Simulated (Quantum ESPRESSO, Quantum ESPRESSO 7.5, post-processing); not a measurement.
# 1T-PbI2, 1 layer: a series in the share of short-range exact exchange

Aim: how the results for 1T-PbI2, 1 layer change with the share of short-range exact exchange.

Program: Quantum ESPRESSO 7.5. Level of theory: plane-wave DFT, PBE, SG15 norm-conserving pseudopotentials (geometry by pw.x at PBE, GBRV ultrasoft). Results are calculated unless marked as measured.

Most raw output is cut from this account.

## Step 1: Set-up

The cell holds 3 atoms: 2 I and 1 Pb. Its edges and angles: a = 4.660 Å, b = 4.660 Å, c = 16.789 Å, α = 90.0°, β = 90.0°, γ = 120.0°. It derives from PbI2. Vacuum lies along c.

Set-up: Cell and atoms are relaxed under PBE (GBRV files) and held. Screened hybrids with norm-conserving files, screening 0.106 per bohr, fixed occupations, a 9×9×1 mesh with exchange on 3×3×1 q points. Levels count from the potential in the middle of the vacuum.

Members 0.15, 0.2 and 0.25 took the same steps and show in the table alone.

## Step 2: Relaxing cell and ions of the reference

What the set-up leaves free in this member is relaxed.

Input file ref.relax.in:

```
&control
  prefix = 'ref.relax'
  outdir = './out'
  pseudo_dir = './pseudo'
  nstep = 80
  forc_conv_thr = 0.0004
  calculation = 'vc-relax'
  etot_conv_thr = 1e-06
/
&system
  ibrav = 0
  nat = 3
  ntyp = 2
  ecutwfc = 50
  ecutrho = 250
  occupations = 'smearing'
  smearing = 'fd'
  degauss = 0.004
/
&electrons
  conv_thr = 1e-09
  mixing_beta = 0.4
  electron_maxstep = 120
  mixing_mode = 'plain'
/
&ions
/
&cell
  cell_dofree = '2Dxy'
  press_conv_thr = 0.3
/
ATOMIC_SPECIES
  I   126.9045  i_pbe_v1.uspp.F.UPF
  Pb  207.2000  pb_pbe_v1.uspp.F.UPF
CELL_PARAMETERS angstrom
  4.66000000000000 0.00000000000000 0.00000000000000
  -2.33000000000000 4.03567838163548 0.00000000000000
  0.00000000000000 0.00000000000000 16.78885438199983
ATOMIC_POSITIONS crystal
  I   0.666666666700 0.333333333300 0.446724941997
  Pb  0.000000000000 0.000000000000 0.500000000000
  I   0.333333333300 0.666666666700 0.553275058003
K_POINTS automatic
  6 6 1 0 0 0
```

On the command line:

```sh
OMP_NUM_THREADS=1 mpirun -n 8 pw.x -nk 2 -in ref.relax.in > ref.relax.out
```

Wall time 2.1 min (8 MPI ranks of Arm Neoverse V2, shared host); peak memory 0.98 GiB.

Relaxation path:

```
step  energy less that of the first step (eV)  largest force (eV/Å)  volume (Å³)
   1                                   0.0000                4.2213       315.74
   2                                  -1.2588                3.2603       326.95
   3                                  -2.2254                2.4095       338.51
   4                                  -3.1109                1.4281       354.94
   5                                  -3.5794                0.5687       373.83
   6                                  -3.6421                0.2749       381.38
   7                                  -3.6512                0.1716       383.55
   8                                  -3.6570                0.1225       383.69
   9                                  -3.6654                0.0806       382.73
  10                                  -3.6805                0.0281       380.04
  11                                  -3.7053                0.0386       374.43
  12                                  -3.7427                0.1248       363.81
  13                                  -3.7849                0.2097       347.67
  14                                  -3.8231                0.2508       324.15
  15                                  -3.8406                0.1452       317.02
  16                                  -3.8472                0.0078       315.72
  17                                  -3.8473                0.0005       316.49
  18                                  -3.8473                0.0000       316.47
  19                                  -3.8473                0.0001       316.47
```

```
cell as run  before  after  change
      a (Å)   4.660  4.665  +0.1 %
      b (Å)   4.660  4.665  +0.1 %
```

The atoms that moved most (Å, along periodic axes as changes of fractional coordinates times the final cell, across vacuum about the mean position):

```csv
atom,dx,dy,dz,length
I3,0.000,0.000,0.968,0.968
I1,0.000,0.000,-0.968,0.968
```

Final coordinates:

```xyz
3
Lattice="4.6655 0.0000 0.0000 -2.3327 4.0404 0.0000 0.0000 0.0000 16.7889" Properties=species:S:1:pos:R:3
I     2.3327    1.3468    6.5324
Pb    0.0000    0.0000    8.3944
I     0.0000    2.6936   10.2565
```

 The last row is no step: it is a fresh SCF in the final cell with a new plane-wave basis, -0 meV from the row before.

Read from the output:

```
free energy  : -4021.9436 eV
Fermi energy : -1.175 eV
```

## Step 3: Ground state, 0

The self-consistent run of this member.

Level of this step: plane-wave DFT, PBE, SG15 norm-conserving pseudopotentials (Quantum ESPRESSO 7.5).

Input file m0.scf.in:

```
&control
  prefix = 'm0.scf'
  outdir = './out'
  pseudo_dir = './pseudo'
  calculation = 'scf'
  tprnfor = .true.
/
&system
  ibrav = 0
  nat = 3
  ntyp = 2
  ecutwfc = 60
  ecutrho = 240
  occupations = 'fixed'
  nbnd = 27
/
&electrons
  conv_thr = 1e-08
  mixing_beta = 0.6
  electron_maxstep = 120
/
ATOMIC_SPECIES
  I   126.9045  I_ONCV_PBE-1.2.upf
  Pb  207.2000  Pb_ONCV_PBE-1.2.upf
CELL_PARAMETERS angstrom
  4.66545086200000 0.00000000000000 0.00000000000000
  -2.33272543100000 4.04039896700000 0.00000000000000
  0.00000000000000 0.00000000000000 16.78885438200000
ATOMIC_POSITIONS crystal
  I   0.666666666700 0.333333333300 0.389090460500
  Pb  0.000000000000 0.000000000000 0.500000000000
  I   0.333333333300 0.666666666700 0.610909539500
K_POINTS automatic
  9 9 1 0 0 0
```

On the command line:

```sh
OMP_NUM_THREADS=1 mpirun -n 8 pw.x -nk 4 -in m0.scf.in > m0.scf.out
```

The job ended after 13 s (8 MPI ranks; peak memory 0.84 GiB; 1.7 min of CPU time).

Read from the output:

| Quantity | Value |
| --- | --- |
| free energy | -6944.4209 eV |
| valence top, on the run's zero | -1.579 eV |
| conduction bottom, on the run's zero | 0.9361 eV |
| gap by band count | 2.515 eV |

## Step 4: Potential by pp.x, 0

plot_num = 11 writes the bare and Hartree potential, from which vacuum levels or, in a crystal, the mean potential are read.

Input file m0.pot.in:

```
&inputpp
  prefix = 'm0.scf'
  outdir = './out'
  filplot = 'm0.pot.dat'
  plot_num = 11
/
```

On the command line:

```sh
OMP_NUM_THREADS=1 mpirun -n 8 pp.x -in m0.pot.in > m0.pot.out
```

It took 0.77 s on 8 MPI ranks; peak memory 0.09 GiB; 5.1 s of CPU time.

Numbers from this step:

| Item | Value |
| --- | --- |
| potential in the middle of the vacuum, over the valence top | 6.482 eV |

Electrostatic potential energy of an electron; zero at the highest filled level of the SCF mesh. The potential energy, planar mean by z:

z (Å), potential energy, planar mean (eV) and a bar from the least value:
```
        0       6.48 ##############################
        1       6.48 ##############################
        2       6.48 ##############################
        3       6.48 ##############################
        4       6.46 ##############################
        5       6.01 #############################
        6      -0.83 #############
        7      -3.18 #######
        8       0.24 ###############
        9       0.72 ################
       10      -6.22 
       11       2.07 ####################
       12       6.23 #############################
       13       6.47 ##############################
       14       6.48 ##############################
       15       6.48 ##############################
       16       6.48 ##############################
```

## Step 5: Ground state, 0.1

Level of this step: plane-wave DFT, screened hybrid with 0.1 exact exchange, SG15 norm-conserving pseudopotentials (Quantum ESPRESSO 7.5). input_dft overrides the functional of the files.

m1.scf.in, as its differences from the input of step 3:

```diff
@@ -1,3 +1,3 @@
 &control
-  prefix = 'm0.scf'
+  prefix = 'm1.scf'
   outdir = './out'
@@ -15,2 +15,8 @@
   nbnd = 27
+  input_dft = 'hse'
+  exx_fraction = 0.1
+  nqx1 = 3
+  nqx2 = 3
+  nqx3 = 1
+  ecutfock = 60
 /
```

On the command line:

```sh
OMP_NUM_THREADS=1 mpirun -n 8 pw.x -nk 4 -in m1.scf.in > m1.scf.out
```

Run time: 80 s. Hardware: 8 MPI ranks; peak memory 7.1 GiB; 11 min of CPU time.

This step gave:

- free energy: -6935.0612 eV
- valence top, on the run's zero: -1.901 eV
- conduction bottom, on the run's zero: 0.9246 eV
- gap by band count: 2.826 eV

## Step 6: SCF with pw.x, 0.3

Level of this step: plane-wave DFT, screened hybrid with 0.3 exact exchange, SG15 norm-conserving pseudopotentials (Quantum ESPRESSO 7.5). input_dft overrides the functional of the files.

m5.scf.in, as its differences from the input of step 5:

```diff
@@ -1,3 +1,3 @@
 &control
-  prefix = 'm1.scf'
+  prefix = 'm5.scf'
   outdir = './out'
@@ -16,3 +16,3 @@
   input_dft = 'hse'
-  exx_fraction = 0.1
+  exx_fraction = 0.3
   nqx1 = 3
```

On the command line:

```sh
OMP_NUM_THREADS=1 mpirun -n 8 pw.x -nk 4 -in m5.scf.in > m5.scf.out
```

Wall time 2 min (8 MPI ranks); peak memory 7.1 GiB.

Read from the output:

| Quantity | Value |
| --- | --- |
| free energy | -6916.5752 eV |
| valence top, on the run's zero | -2.589 eV |
| conduction bottom, on the run's zero | 0.9008 eV |
| gap by band count | 3.490 eV |

## Step 7: SCF with pw.x, 0.4

Level of this step: plane-wave DFT, screened hybrid with 0.4 exact exchange, SG15 norm-conserving pseudopotentials (Quantum ESPRESSO 7.5). input_dft overrides the functional of the files.

m6.scf.in, as its differences from the input of step 6:

```diff
@@ -1,3 +1,3 @@
 &control
-  prefix = 'm5.scf'
+  prefix = 'm6.scf'
   outdir = './out'
@@ -16,3 +16,3 @@
   input_dft = 'hse'
-  exx_fraction = 0.3
+  exx_fraction = 0.4
   nqx1 = 3
```

On the command line:

```sh
OMP_NUM_THREADS=1 mpirun -n 8 pw.x -nk 4 -in m6.scf.in > m6.scf.out
```

Elapsed: 2.1 min, on 8 MPI ranks; peak memory 7.1 GiB.

Numbers from this step:

| Quantity | Value |
| --- | --- |
| free energy | -6907.4506 eV |
| valence top, on the run's zero | -2.955 eV |
| conduction bottom, on the run's zero | 0.8880 eV |
| gap by band count | 3.843 eV |

## Step 8: The series side by side

The series in one table:

| the share of short-range exact exchange (0.25 is HSE06, 0 is PBE) | gap on the mesh (eV) | vacuum level over the valence top (eV) |
| --- | --- | --- |
| 0 | 2.515 | 6.482 |
| 0.1 | 2.826 | 6.796 |
| 0.15 | 2.987 | 6.958 |
| 0.2 | 3.151 | 7.125 |
| 0.25 | 3.319 | 7.295 |
| 0.3 | 3.49 | 7.469 |
| 0.4 | 3.843 | 7.829 |

## Step 9: A check by hand

A line through all members has gap = 2.497 + 3.320 α eV and misses single members by up to 0.018 eV; a gap of 3.02 eV, 0.5 above the first member's, would need α = (3.02 − 2.497)/3.320 = 0.16.

## Step 10: Outcome

* gap at a share of 0.25 (HSE06): 3.32 eV
* gap on the mesh, at 0 and at 0.4: 2.52, 3.84 eV
* vacuum level over the valence top, at 0 and at 0.4: 6.48, 7.83 eV

**Reading.** The series holds 7 members; gap at a share of 0.25 (HSE06): 3.32 eV. From 0 to 0.4 the gap on the mesh rises from 2.52 to 3.84 eV. From 0 to 0.4 the vacuum level over the valence top rises from 6.48 to 7.83 eV. The valence top sinks by 3.37 eV and the gap opens by 3.32 eV per unit share, so the valence top carries 101 % of the opening. Gaps are those of the mesh; no spin-orbit coupling; the q mesh was not tested; the geometry stays that of PBE.

[Logs are printed without paths, hosts, clocks, repeated set-up lines and the standing remarks that a program may print on its own settings, such as how far it seeks lower states.]

[Hosts, paths, dates, database ids (printed as entryN), source tags and the programs' standing remarks are cut or masked in the printed files.]

[Maps of the electrostatic potential energy from the unnamed code leave out the sawtooth potential of an applied field or a dipole correction, so their vacuum need not be flat; planar profiles and work functions include it.]
